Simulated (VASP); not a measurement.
# Work function of Sc(0001) from a thin slab and the bulk Fermi level

The work function of a scandium crystal sets the photon energy at which its clean surface begins to emit electrons. To calculate it we need a vacuum level, which only a calculation with a surface contains, and the Fermi level of a thick crystal, which a thin slab gives only approximately. We derive how to join a slab calculation to a bulk one, then apply the result to the close-packed (0001) face of hexagonal scandium.

## Why the two energy zeros differ

Removing one electron from a metal and placing it at rest just outside the surface costs

Φ = [E(N−1) + V_vac] − E(N) = V_vac − μ.

Here μ = E(N) − E(N−1) is the chemical potential, which for a large metal we take as the Kohn–Sham Fermi level. Both terms must be measured from the same zero.

Let V be the electrostatic potential energy of an electron and ρ the total charge density. Poisson's equation is

∇²V = (e/ε₀) ρ.

In a periodic cell we write V = Σ V_G exp(iG·r), and ρ likewise. Multiplying by exp(−iG·r) and integrating over the cell removes every term but one:

−G² V_G = (e/ε₀) ρ_G.

This fixes V_G for every G ≠ 0. For G = 0 a neutral cell gives 0 = 0, so the average potential is free and is set by convention. The bulk cell is filled with metal and the slab cell is partly vacuum, so the same convention puts their zeros at different energies.

## Finding the shift

Suppose the middle of the slab has the charge density of the bulk, on the same lattice. The difference u = V_slab − V_bulk then obeys ∇²u = 0 in that region. With z along the surface normal, x in the plane and g the in-plane reciprocal vectors, the general solution is

u = a + bz + Σ_(g≠0) [A_g exp(gz) + B_g exp(−gz)] exp(ig·x).

The term bz is a uniform field, which the metal screens out. The exponentials die away from the edges of the bulk-like region within a fraction of a layer spacing. Deep inside, only the constant a remains.

To read it, we average the potential around an atomic core with a fixed weight w whose integral is one:

C = ∫ V(r) w(r − R) d³r.

For equivalent atoms in the two calculations,

C_s − C_b = ∫ (V_bulk + a) w d³r − ∫ V_bulk w d³r = a ≡ δ.

The exchange–correlation potential used here depends only on the density and its derivatives at each point, so it too is the same in both places. Adding δ to the potential therefore raises every bulk level by δ:

E_b′ = E_b + δ,

Φ = V_vac − (E_b + δ) = (V_vac − C_s) − (E_b − C_b).

Each bracket in the last form belongs to one calculation, and a constant added to all energies of that calculation cancels.

The slab's own Fermi level is fixed by filling subbands of confined electrons, and it swings with thickness as subbands cross it. The bulk reference avoids this direct dependence and needs only a bulk-like middle, so it usually settles sooner. It is not wholly immune, because the filling also affects the charge density.

## The scandium slab

All the data are computed with the PBEsol functional.

| quantity | symbol | value | unit | origin |
| --- | --- | --- | --- | --- |
| Fermi level of the bulk crystal, on that run's own zero | E_b | 3.818 | eV | computed [1] |
| vacuum level above the upper face, on the slab's zero | V_vac | 4.672 | eV | computed [1] |
| Fermi level of the slab | E_s | 1.150 | eV | computed [1] |
| distance between the slab's outer atomic planes | t | 17.70 | Å | computed [1] |
| electrostatic potential at the core of Sc in the bulk | C(b,Sc) | −46.7170 | eV | computed [1] |
| the same at the Sc atom nearest the middle of the slab | C(s,Sc) | −49.3838 | eV | computed [1] |
| core potential at the outermost atom, Sc | C(s,out) | −49.8136 | eV | computed [1] |
| core potential at the Sc atom of the next layer outwards | C(s,next) | −49.4157 | eV | computed [1] |

[1] Computed: VASP 6.6.1, plane waves and PAW, Kohn-Sham DFT, PBEsol.

The shift, read at the Sc atom nearest the middle of the slab, is

δ_Sc = C_s,Sc − C_b,Sc = −49.3838 eV − (−46.7170 eV) = −2.667 eV.

With one element there is one shift to average:

δ̄ = δ_Sc × 1 = −2.667 eV.

The bulk Fermi level on the slab's zero is

E_b′ = E_b + δ̄ = 3.818 eV − 2.667 eV = 1.151 eV,

and the work function follows:

Φ = V_vac − E_b′ = 4.672 eV − 1.151 eV = 3.521 eV.

The slab's own Fermi level gives

Φ_dir = V_vac − E_s = 4.672 eV − 1.150 eV = 3.522 eV.

The two Fermi levels differ by

Δ_q = E_s − E_b′ = 1.150 eV − 1.151 eV = −0.001 eV.

We can test the assumption of a bulk-like middle by moving one layer outwards:

ΔC = C_s,next − C_s,Sc = −49.4157 eV − (−49.3838 eV) = −0.032 eV.

Since Φ contains −C_s, taking the marker from that layer would raise the work function by 0.032 eV, to 3.553 eV. The outermost atom lies 0.430 eV below the middle one and is useless as a bulk marker.

| step | symbol | value | unit |
| --- | --- | --- | --- |
| shift between the two zeros, read at Sc | δ_Sc | −2.667 | eV |
| mean shift | δ̄ | −2.667 | eV |
| bulk Fermi level on the slab's zero | E_b' | 1.151 | eV |
| work function by the bulk reference | Φ | 3.521 | eV |
| work function read directly from the slab | Φ_dir | 3.522 | eV |
| slab's Fermi level less the bulk's | Δ_q | −0.00100 | eV |
| its difference from the middle layer, a measure of how far the middle has settled | ΔC | −0.032 | eV |

## What the agreement shows

| quantity | by hand | reference | unit | hand value less reference |
| --- | --- | --- | --- | --- |
| work function by the bulk reference; reference: the slab's own Fermi level | 3.521 | 3.522 (a) | eV | −0.0010 |

(a) Full calculation, as in [1].

The reference is the direct reading from the same slab calculation, not a measurement. The two values agree within the numerical uncertainty. Because V_vac is common to both, the comparison tests only the placement of the Fermi level; an error in the vacuum level or in the functional's description of the surface would pass unnoticed.

Nor does the agreement establish an accuracy of a thousandth of an electronvolt. The change between neighbouring inner layers shows that the marker is settled only to a few hundredths, and the different k meshes of the two calculations matter at the same level. The plane-wave cutoffs also differ, 420 eV for the bulk and 320 eV for the slab, so basis errors need not cancel in δ. Repeating the bulk calculation at the slab's cutoff would remove that doubt, and a thicker slab would test the marker. At this one thickness, no confinement shift of the Fermi level is resolved; another thickness could behave differently.

## Using the number

For a photoemission experiment on clean Sc(0001), the calculation puts the threshold near 3.5 eV, in the near ultraviolet. Semilocal functionals commonly miss metal work functions by one or two tenths of an electronvolt, which outweighs the numerical doubt above. A lamp whose photons exceed the calculated threshold by half an electronvolt leaves room for that error. Scandium oxidises readily, however, and an oxidised surface can have a quite different threshold.

The value can also help to shortlist scandium as a low-work-function contact metal, where a few tenths of an electronvolt can be borne. It cannot predict the current through such a contact. Thermal emission over a barrier varies as exp(−barrier/kT), and with kT about 0.025 eV at room temperature, a barrier error of 0.1 eV changes the current roughly fiftyfold. That use needs a measurement or a calculation of the actual interface.

Measured cost of this study's runs, whether or not they are used above (VASP, PBEsol, Sc), all on 4 MPI ranks of Intel Xeon Platinum 8259CL at 2.50GHz (Skylake/Cascade Lake), shared host:

| run | atoms | k-mesh | cutoff | wall time |
| --- | --- | --- | --- | --- |
| cell relaxation | 2 | 13×13×8 | 420 eV | 43 s |
| relaxation of atoms | 8 | 12×12×1 | 320 eV | 2.9 min |
| SCF | 8 | 12×12×1 | 320 eV | 75 s |
